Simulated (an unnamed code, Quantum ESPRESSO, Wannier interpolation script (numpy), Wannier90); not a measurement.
## honeycomb Si sheet capped with Br on both sides: intrinsic spin Hall effect

Aim: the intrinsic spin Hall conductivity of honeycomb Si sheet capped with Br on both sides and its change with filling.

Program: the unnamed code. Level of theory: PBE, plane waves, spinors with spin–orbit coupling; Wannier interpolation. Results are calculated unless marked as measured.

## (1) The structure

The cell holds 4 atoms: 2 Si and 2 Br. Its edges and angles: a = 3.971 Å, b = 3.971 Å, c = 18.120 Å, α = 90.0°, β = 90.0°, γ = 120.0°. own sheet built from covalent radii, 13 A of vacuum; start for a relaxation. Vacuum lies along c.

 

## (2) Coarse relaxation

The built sheet is only a guess, so atoms and in-plane cell are relaxed first, cheaply: no spin–orbit coupling and a coarse mesh. The height of the cell is held.

Contents of input.yaml:

```yaml
crystal:
  lattice:
    - [3.97114, 0.0, 0.0]
    - [-1.98557, 3.439108, 0.0]
    - [0.0, 0.0, 18.12]
  atoms:
    - { symbol: Si, position: [0.33333333, 0.66666667, 0.51379691] }
    - { symbol: Si, position: [0.66666667, 0.33333333, 0.48620309] }
    - { symbol: Br, position: [0.33333333, 0.66666667, 0.64128035] }
    - { symbol: Br, position: [0.66666667, 0.33333333, 0.35871965] }
kpoints:
  mp_grid: { grid: [5, 5, 1] }
scf:
  occupations: { method: fermi_dirac, width: 0.05 }
  max_iter: 100
hamiltonian:
  xc: pbe
relax:
  adjacent_minimum: "off"
  f_tol: 0.05
  max_steps: 40
  cell: { fix: [c, alpha, beta] }
```

Command:

```console
dft run input.yaml --threads 4 --pin off --max-ram 10240MiB --backend cpu --events-out ev --progress --plain --runs-dir out
```

Numbers of over 12 decimals in the logs are rounded to 6 here.

Output:

```text
Engine: dft, aarch64-unknown-linux-gnu
Pseudopotentials: kind: paw
Pseudopotential: Si, paw, valence charge 4, recommended cutoff 420 eV (normal), Si.paw
Pseudopotential: Br, paw, valence charge 7, recommended cutoff 420 eV (normal), Br.paw
Functional definition: PBE
  parameter kappa = 0.804
  parameter beta = 0.066725
  exchange = pbe_x(kappa = kappa, mu = beta*pi^2/3)
[...]
cell:  # Å, volume = 248.2143 Å³
    - [3.977123, 0, 0]
    - [-1.988561, 3.444289, 0]
    - [0, 0, 18.12]
  atoms:
    - { symbol: Si, position: [0.333333, 0.666667, 0.519441] }
    - { symbol: Si, position: [0.666667, 0.333333, 0.480559] }
    - { symbol: Br, position: [0.333333, 0.666667, 0.643611] }
    - { symbol: Br, position: [0.666667, 0.333333, 0.356389] }
[key lines of the parts left out:]
SCF converged after 6 iterations
Free energy (F): -6839.686743 eV
Fermi energy:    -0.897442 eV
P = ⅓ Tr σ = 0.0084 GPa (0.084 kbar)
```

The job ended after 2.5 s (4 threads of Arm Neoverse V2, shared host; peak memory 0.44 GiB).

Step by step:

| step | energy less that of the first step (eV) | largest force component (eV/Å) | pressure (GPa) | volume (Å³) |
| --- | --- | --- | --- | --- |
| 1 | 0.0000 | 1.5404 | 0.23 | 247.47 |
| 2 | -0.1080 | 0.5355 | -0.48 | 243.37 |
| 3 | -0.0060 | 1.6455 | 1.56 | 247.64 |
| 4 | -0.1531 | 0.1645 | -0.04 | 247.76 |
| 5 | -0.1544 | 0.0049 | 0.01 | 248.21 |
| 6* | -0.1545 | 0.0050 | 0.01 | 248.21 |

Relaxation steps marked * repeat the geometry before them on a plane-wave basis chosen anew for their cell, so energy and pressure can jump there. Relaxation step 3 was tried and not accepted.

The run keeps the 12 symmetry operations that it works with, so distortions that break them were not tested.

```
cell as run  before  after  change
      a (Å)   3.971  3.977  +0.2 %
      b (Å)   3.971  3.977  +0.2 %
```

The atoms that moved most (Å, along periodic axes as changes of fractional coordinates times the final cell, across vacuum about the mean position):

```
atom     dx     dy      dz  length
 Si2  0.000  0.000  -0.102   0.102
 Si1  0.000  0.000   0.102   0.102
 Br3  0.000  0.000   0.042   0.042
 Br4  0.000  0.000  -0.042   0.042
```

The relaxed structure:

```xyz
4
Lattice="3.9771 0.0000 0.0000 -1.9886 3.4443 0.0000 0.0000 0.0000 18.1200" Properties=species:S:1:pos:R:3
Si    0.0000    2.2962    9.4123
Si    1.9886    1.1481    8.7077
Br    0.0000    2.2962   11.6622
Br    1.9886    1.1481    6.4578
```

## (3) Relaxation

A finer mesh and a tighter force limit carry the relaxation on; a new start also renews the basis for the changed cell.

Contents of input.yaml:

```yaml
crystal:
  lattice:
    - [3.9771228103, 0.0, 0.0]
    - [-1.9885614051, 3.4442893877, 0.0]
    - [0.0, 0.0, 18.12]
  atoms:
    - { symbol: Si, position: [0.3333333333, 0.6666666667, 0.5194411581] }
    - { symbol: Si, position: [0.6666666667, 0.3333333333, 0.4805588419] }
    - { symbol: Br, position: [0.3333333333, 0.6666666667, 0.6436110778] }
    - { symbol: Br, position: [0.6666666667, 0.3333333333, 0.3563889222] }
kpoints:
  mp_grid: { grid: [7, 7, 1] }
scf:
  occupations: { method: fermi_dirac, width: 0.05 }
  max_iter: 100
hamiltonian:
  xc: pbe
relax:
  adjacent_minimum: "off"
  f_tol: 0.01
  max_steps: 60
  cell: { fix: [c, alpha, beta] }
```

Output:

```text
[...]
Crystal: 4 atoms, lattice volume = 248.214 Å³
Basis set: ecut = 420 eV, 4861 PW (Γ), exchange–correlation on 54×54×250 points (8 copies of the dense FFT grid, shifted against one another)
Bands: 15, of which v1, the nominal top of the filled ones, is band 11 counted from 1 (10 counted from 0)
Symmetry: 12 space group operations
[...]
k-points: 8 of 49
[...]
--- Relaxed structure (3 steps of the walk, 3 accepted, 1 SCFs on fresh bases) ---
[...]
cell:  # Å, volume = 248.0374 Å³
    - [3.975705, -2.885720942123727e-11, 0]
    - [-1.987853, 3.443062, 0]
    - [0, 0, 18.12]
  atoms:
    - { symbol: Si, position: [0.333333, 0.666667, 0.519532] }
    - { symbol: Si, position: [0.666667, 0.333333, 0.480468] }
    - { symbol: Br, position: [0.333333, 0.666667, 0.643686] }
    - { symbol: Br, position: [0.666667, 0.333333, 0.356314] }
[key lines of the parts left out:]
SCF converged after 5 iterations
Free energy (F): -6839.712095 eV
Fermi energy:    -0.886873 eV
P = ⅓ Tr σ = -0.0027 GPa (-0.027 kbar)
```

Elapsed: 1.9 s, on 4 threads; peak memory 0.46 GiB; 6.4 s of CPU time.

Little changed from the start: no atom moved by 0.005 Å and no cell edge by 0.1 %.

## (4) SCF on spinors

Without spin–orbit coupling the spin Hall conductivity of a non-magnetic crystal vanishes, so the run uses two-component states. It also sets the energy scale for the windows of the Wannier step. A path through the zone is solved too, as a test for the model.

Contents of input.yaml:

```yaml
crystal:
  lattice:
    - [3.975705163, 0.0, 0.0]
    - [-1.9878525815, 3.4430616692, 0.0]
    - [0.0, 0.0, 18.12]
  atoms:
    - { symbol: Si, position: [0.3333333333, 0.6666666667, 0.5195315846] }
    - { symbol: Si, position: [0.6666666667, 0.3333333333, 0.4804684154] }
    - { symbol: Br, position: [0.3333333333, 0.6666666667, 0.6436863596] }
    - { symbol: Br, position: [0.6666666667, 0.3333333333, 0.3563136404] }
kpoints:
  mp_grid: { grid: [6, 6, 1] }
  band_path:
    path:
      - [0.0, 0.0, 0.0]
      - [0.5, 0.0, 0.0]
      - [0.3333333333, 0.3333333333, 0.0]
      - [0.0, 0.0, 0.0]
    npoints: 15
scf:
  occupations: { method: fermi_dirac, width: 0.05 }
  n_extra_bands: 12
  max_iter: 120
hamiltonian:
  xc: pbe
magnetization:
  noncollinear: true
  spin_orbit: true
output:
  write_bands: true
  eigenvalues: true
checkpoint:
  write: ck
```

Output:

```text
[...]
non-collinear run that drives no moment, with spin-orbit: no starting moment large enough to seed its density (crystal.atoms[].spin), no starting occupations that ask for one, no magnetisation constraint and no magnetic field, so the semilocal B_xc is pinned to zero
Crystal: 4 atoms, lattice volume = 248.037 Å³
Basis set: ecut = 420 eV, 4861 PW (Γ)
Bands: 34, of which v1, the nominal top of the filled ones, is band 22 counted from 1 (21 counted from 0)
Symmetry: 12 space group operations + 12 with time reversal
[...]
k-points: 7 of 36
Projection manifold: j_resolved (fully-relativistic pseudo-atomic orbitals)
[...]
SCF iter   1: F=—  HF=-6840.630439 eV  |F-HF|=—  |Δ(HF+E_count)|=         —  Δρ=2.19e-2  dr2=1.02e0  dr2_m=0.00e0 (ungated)  ethr=3.10e-3  |M|=0.00e0 ∫|m|=0.00e0 μB  |m|>n=0.0e0 m-floor=0.0e0 τ_xc=0.0e0  β_m=0.30  ⟨swp⟩=11.3  Hψ=855  notcnv=0  defer=12
[...]
SCF iter   8: F=-6840.430705 eV  HF=-6840.430705 eV  |F-HF|=9.70e-9  |Δ(HF+E_count)|=   3.20e-8  Δρ=3.53e-6  dr2=4.34e-8  dr2_m=0.00e0 (ungated)  ethr=4.55e-10  |M|=0.00e0 ∫|m|=0.00e0 μB  |m|>n=0.0e0 m-floor=0.0e0 τ_xc=0.0e0  ⟨swp⟩=15.4  Hψ=642  notcnv=0
SCF 1 converged in 8 iterations: F = -6840.430705 eV  dr2 = 4.34e-8
[...]
NSCF: frozen V_eff on 46 k-points
SCF converged after 8 iterations
Magnetization: |M| = 0.0000 μB,  M = (+0.0000, +0.0000, +0.0000) μB
Absolute magnetization: 0.0000 μB (∫|m|)
  site 0: m = (+0.0000, +0.0000, +0.0000) μB, |m| = 0.0000 μB  (R = 0.93 Å)
  site 1: m = (+0.0000, +0.0000, +0.0000) μB, |m| = 0.0000 μB  (R = 0.93 Å)
  site 2: m = (+0.0000, +0.0000, +0.0000) μB, |m| = 0.0000 μB  (R = 0.93 Å)
  site 3: m = (+0.0000, +0.0000, +0.0000) μB, |m| = 0.0000 μB  (R = 0.93 Å)
Free energy (F): -6840.430705 eV
[...]
Internal energy: -6840.430703 eV  (E = F + TS)
E sigma→0 (E₀):  -6840.430704 eV
Entropy (-TS):   -0.000001 eV (-0.000 meV/atom)
Fermi energy:    -0.855555 eV
[...]
--- Band table (eV; the first three rows and the last of 7) ---
  k-point 0: bands = [... 18 lower, -1.5761, -1.5761, -1.4094, -1.4094, -0.3031, -0.3031, 1.0385, 1.0385, ... 8 higher]
  k-point 1: bands = [... 18 lower, -2.5557, -2.5557, -1.7452, -1.7452, 0.3837, 0.3837, 1.1672, 1.1672, ... 8 higher]
  k-point 2: bands = [... 18 lower, -3.2399, -3.2399, -2.0951, -2.0951, 0.1876, 0.1876, 1.2920, 1.2920, ... 8 higher]
  k-point 6: bands = [... 18 lower, -3.6488, -3.6488, -3.2178, -3.2178, 2.0590, 2.0590, 2.0835, 2.0835, ... 8 higher]
```

Wall time 13 s (4 threads); peak memory 0.9 GiB; 53 s of CPU time.

Numbers from this step:

- Fermi energy: -0.8556 eV
- gap, the smaller of mesh and path: 1.106 eV

The run, held to time reversal, converged; its Fermi energy lies at -0.86 eV on this program's zero.

## (5) Topological invariants

The run restarts from the converged density, follows the filled states over planes of the zone, and reads parities where the symmetry of the state allows it.

input.yaml, the sections that differ from step 4:

```yaml
kpoints:
  mp_grid: { grid: [6, 6, 1] }
checkpoint:
  read: ck
output:
  topological_invariants: true
# crystal, scf, hamiltonian, magnetization: as in step 4
```

Output:

```text
[...]
Crystal: 4 atoms, lattice volume = 248.037 Å³
Basis set: ecut = 420 eV, 4861 PW (Γ)
Bands: 34, of which v1, the nominal top of the filled ones, is band 22 counted from 1 (21 counted from 0)
[... 1 set-up line left out ...]
[...]
k-points: 7 of 36
[...]
--- Topological invariants of the lowest 22 bands, as many as the electrons (of this functional, at the state reached) ---
  two sampled axes: the sheet's index is ν = 0
  bands 22 and 23 are separated throughout the plane, as estimated from the states at the SCF's k-points
  smallest direct gap kept (no minimum is searched for): 1.1062 eV, known to 2.5e-4 eV, at k = (0.0000, 0.0000, 0.0000) in reciprocal vectors
  plane       ν
  k3 = 0      0
[key lines of the parts left out:]
Converged-ψ floor refinement (derivative, response, wavefunction or occupation consumer): ⟨swp⟩=9.1  Hψ=1273  notcnv=0
SCF converged after 3 iterations
Magnetization: |M| = 0.0000 μB,  M = (+0.0000, +0.0000, +0.0000) μB
Free energy (F): -6840.430705 eV
Fermi energy:    -0.855751 eV
```

Wall time 10 s (4 threads); peak memory 0.88 GiB.

Planes of the zone:

```
normal   place  result
    b3  centre   ν = 0
```

Odd-parity filled bands at the time-reversal-invariant points:

| k | odd bands |
| --- | --- |
| (0.0, 0.0, 0.0) | 8 |
| (0.0, 0.5, 0.0) | 12 |
| (0.5, 0.0, 0.0) | 12 |
| (0.5, 0.5, 0.0) | 12 |

The Z₂ index is 0: no edge states are protected by time reversal.

## (6) The Wannier set

The dense sums are done on a tight-binding model made from this coarse mesh. The frozen window covers the Fermi energy, where the model has to be best; the outer window reaches high to give the trial orbitals states to project on.

Trial orbitals: Si 3s, Si 3p, Br 4s and Br 4p (32 spinor functions). The windows are counted from the Fermi energy of the run before: outer to 11.4 eV above it, frozen to 3.5 eV.

input.yaml, as its differences from that of step 5:

```diff
@@ -24,2 +24,10 @@
 output:
-  topological_invariants: true
+  wannier:
+    kmesh: [4, 4, 1]
+    projections:
+      - { species: Si, l: s, shell: 3 }
+      - { species: Si, l: p, shell: 3 }
+      - { species: Br, l: s, shell: 4 }
+      - { species: Br, l: p, shell: 4 }
+    seedname: w
+    disentanglement: { window: [-17.58, 10.58], frozen_window: [-17.58, 2.7] }
```

Output:

```text
[...]
Crystal: 4 atoms, lattice volume = 248.037 Å³
Basis set: ecut = 420 eV, 4861 PW (Γ)
Bands: 34, of which v1, the nominal top of the filled ones, is band 22 counted from 1 (21 counted from 0)
[... 1 set-up line left out ...]
[...]
k-points: 7 of 36
Projection manifold: j_resolved (fully-relativistic pseudo-atomic orbitals)
[...]
SCF iter   3: F=-6840.430705 eV  HF=-6840.430705 eV  |F-HF|=3.06e-9  |Δ(HF+E_count)|=   4.53e-9  Δρ=1.28e-6  dr2=3.13e-9  dr2_m=0.00e0 (ungated)  ethr=4.76e-11  |M|=0.00e0 ∫|m|=0.00e0 μB  |m|>n=0.0e0 m-floor=0.0e0 τ_xc=0.0e0  ⟨swp⟩=1.0  Hψ=334  notcnv=0
SCF 1 converged in 3 iterations: F = -6840.430705 eV  dr2 = 3.13e-9
[...]
the Wannier pass solved 7 of the 16 points of its mesh, and has the states at the others by symmetry: states obtained by the crystal's operations at points that were solved too leave a residual of 1.22e-13 eV (read by the count's bands and the next), within 1.11e-5 eV
[...]
SCF converged after 3 iterations
Magnetization: |M| = 0.0000 μB,  M = (+0.0000, +0.0000, +0.0000) μB
Absolute magnetization: 0.0000 μB (∫|m|)
  site 0: m = (+0.0000, +0.0000, +0.0000) μB, |m| = 0.0000 μB  (R = 0.93 Å)
  site 1: m = (+0.0000, +0.0000, +0.0000) μB, |m| = 0.0000 μB  (R = 0.93 Å)
  site 2: m = (+0.0000, +0.0000, +0.0000) μB, |m| = 0.0000 μB  (R = 0.93 Å)
  site 3: m = (+0.0000, +0.0000, +0.0000) μB, |m| = 0.0000 μB  (R = 0.93 Å)
Free energy (F): -6840.430705 eV
[...]
Internal energy: -6840.430704 eV  (E = F + TS)
E sigma→0 (E₀):  -6840.430704 eV
Entropy (-TS):   -0.000001 eV (-0.000 meV/atom)
Fermi energy:    -0.855751 eV
[...]
--- Band table (eV; the first three rows and the last of 7) ---
  k-point 0: bands = [... 18 lower, -1.5763, -1.5763, -1.4096, -1.4096, -0.3033, -0.3033, 1.0383, 1.0383, ... 8 higher]
  k-point 1: bands = [... 18 lower, -2.5558, -2.5558, -1.7454, -1.7454, 0.3835, 0.3835, 1.1670, 1.1670, ... 8 higher]
  k-point 2: bands = [... 18 lower, -3.2400, -3.2400, -2.0953, -2.0953, 0.1874, 0.1874, 1.2918, 1.2918, ... 8 higher]
  k-point 6: bands = [... 18 lower, -3.6489, -3.6489, -3.2179, -3.2179, 2.0588, 2.0588, 2.0833, 2.0833, ... 8 higher]
```

Wall time 30 s (4 threads); peak memory 1.3 GiB; 1.9 min of CPU time.

The run wrote the overlaps, projections and energies for the next step.

## (7) Interpolation on dense meshes

The spin Berry curvature peaks sharply where spin–orbit coupling splits states near the Fermi energy, so the sum is repeated on finer meshes, and a temperature smooths the occupation step.

A script picks the subspace from the projections, lowers the spread by a short descent, and takes spin and orbital operators from the orthonormalised projections. Pairs of states closer than 0.02 eV are damped in the spin and orbital sums (the key broadening serves the optics alone). Meshes are rounded to multiples of the Wannier mesh, and the results are averaged over the point group, which imposes its zeros and equalities. The tops of the windows are set anew from the energies on the Wannier mesh. The cell holds 18.1 Å along the normal, vacuum included. Logs give S/cm of that cell; tables and results give the sheet's conductance, and components with a current or field along the normal have no meaning.

Contents of berry.in:

```
seed = w
model = projections
fermi_energy = -0.85624
temperature = 100
threads = 4
meshes = 48 48 1  100 100 1  152 152 1
reduce_mesh = true
outer_window = -17.58 10.42
frozen_window = -17.58 2.70
subspace_iterations = 15
spread_steps = 150
start = atomic
broadening = 0.1
bands_file = bands.tsv
path = 0 0 0  0.5 -0 -0  0.33333333 0.33333333 0  0 0 0
check_window = 2.05
```

Command:

```console
python berry.py berry.in
```

Output:

```text
Wannier interpolation of Berry-phase quantities

 bands 66, functions 32, k-points 16 (4 4 1), neighbours 8
 states in the outer window: 58 to 64; frozen: 26 to 30
 subspace: Omega_I = 41.7100 A^2 after 15 iterations; least singular value of the projections 3.65e-01; spread descent 120 steps; share on the trial orbitals 0.9801
 total spread 49.9227 A^2
   n      centre (A)                     spread (A^2)
   1   -0.6440    2.6671    9.6204     1.8862
   2   -0.6439    2.6672    9.6204     1.8862
   3    2.6318    0.7759    8.4995     1.8862
   4    2.6318    0.7760    8.4996     1.8862
   5    0.0000    2.2952    8.6341     1.8903
   6    0.0000    2.2952    8.6341     1.8903
[...]
sums are averaged over 24 operations of the point group (12 with time reversal)

 bands on the path within 2.05 eV of the Fermi level: miss against the run's own, r.m.s. 64.6 meV, largest 401 meV (380 levels)
 model ready after 2 s

 anomalous Hall conductivity at the Fermi level (S/cm)
   mesh            T = 0: yz          zx          xy    |  T: yz          zx          xy       seconds   points summed
   48   48    1          0.0         0.0         0.0  |         0.0         0.0         0.0       1.3      2304
  100  100    1          0.0         0.0         0.0  |         0.0         0.0         0.0       0.6      1040
  152  152    1          0.0         0.0         0.0  |         0.0         0.0         0.0       1.2      2240
 mesh 48 48 1: spin Hall z:xy x:yz y:zx      -0.1       0.0      -0.2; orbital    -132.3      -1.5    -128.2; Nernst   0.000   0.000   0.000
 mesh 100 100 1: spin Hall z:xy x:yz y:zx      -0.1      -0.1      -0.3; orbital    -129.5      -1.5    -128.8; Nernst   0.000   0.000   0.000
 mesh 152 152 1: spin Hall z:xy x:yz y:zx      -0.1      -0.1      -0.3; orbital    -129.5      -1.5    -128.8; Nernst   0.000   0.000   0.000
 largest part removed by the averaging on the shifted mesh 48 48 1 (noise of model and mesh): ahc 0, shc 0, ohc 5

 at the Fermi level, T = 100 K: states below 22.000, density of states 0.000 /eV a cell
[...]
plasma energies xx yy zz (eV):    0.000    0.000    0.000
[...]
spin Hall conductivity ((hbar/e) S/cm); rows current, columns field
   x         0.0        0.0        0.0
             0.0        0.0       -0.1
             0.0        0.3        0.0
   y         0.0        0.0        0.1
             0.0        0.0        0.0
            -0.3        0.0        0.0
   z         0.0       -0.1        0.0
             0.1        0.0        0.0
             0.0        0.0        0.0
 orbital (atom-centred) Hall conductivity ((hbar/e) S/cm); rows current, columns field
   x        10.0        0.0        0.0
             0.0      -10.0       -1.5
             0.0      128.8        0.0
   y         0.0      -10.0        1.5
           -10.0        0.0        0.0
          -128.8        0.0        0.0
   z         0.0     -129.5        0.0
           129.5        0.0        0.0
             0.0        0.0        0.0
[...]
done after 5 s
```

Run time: 5.8 s. Hardware: 4 threads; peak memory 0.11 GiB; 15 s of CPU time.

The model misses the run's bands near the Fermi energy by more than 50 meV r.m.s. or 400 meV, so its sums are not taken as properties.

Numbers from this step:

```yaml
least_singular_value_of_the_projections: 0.3650
miss_along_the_path_near_the_fermi_energy_r_m_s: 0.06459 eV
miss_along_the_path_near_the_fermi_energy_largest: 0.4007 eV
```

## (8) What came out

| Item | Value |
| --- | --- |
| Hall conductivities | none obtained |

What this shows: No Hall value is taken from this chain: the model missed its limits, as told above.

[Logs and program files are shortened in this print: banners, set-up blocks, solver, clock and traceback lines can be left out without a mark of their own.]

[Logs are printed without paths, hosts, clocks, repeated set-up lines and the standing remarks that a program may print on its own settings, such as how far it seeks lower states.]

[Hosts, paths, dates, database ids (printed as entryN), source tags and the programs' standing remarks are cut or masked in the printed files.]

[Where a cell is said to come from a database of computed structures, the database is the Materials Project.]

[Lattice constants of own cells that a recipe calls measured were typed without a cited source.]

[This study's Quantum ESPRESSO runs used version 7.5.]
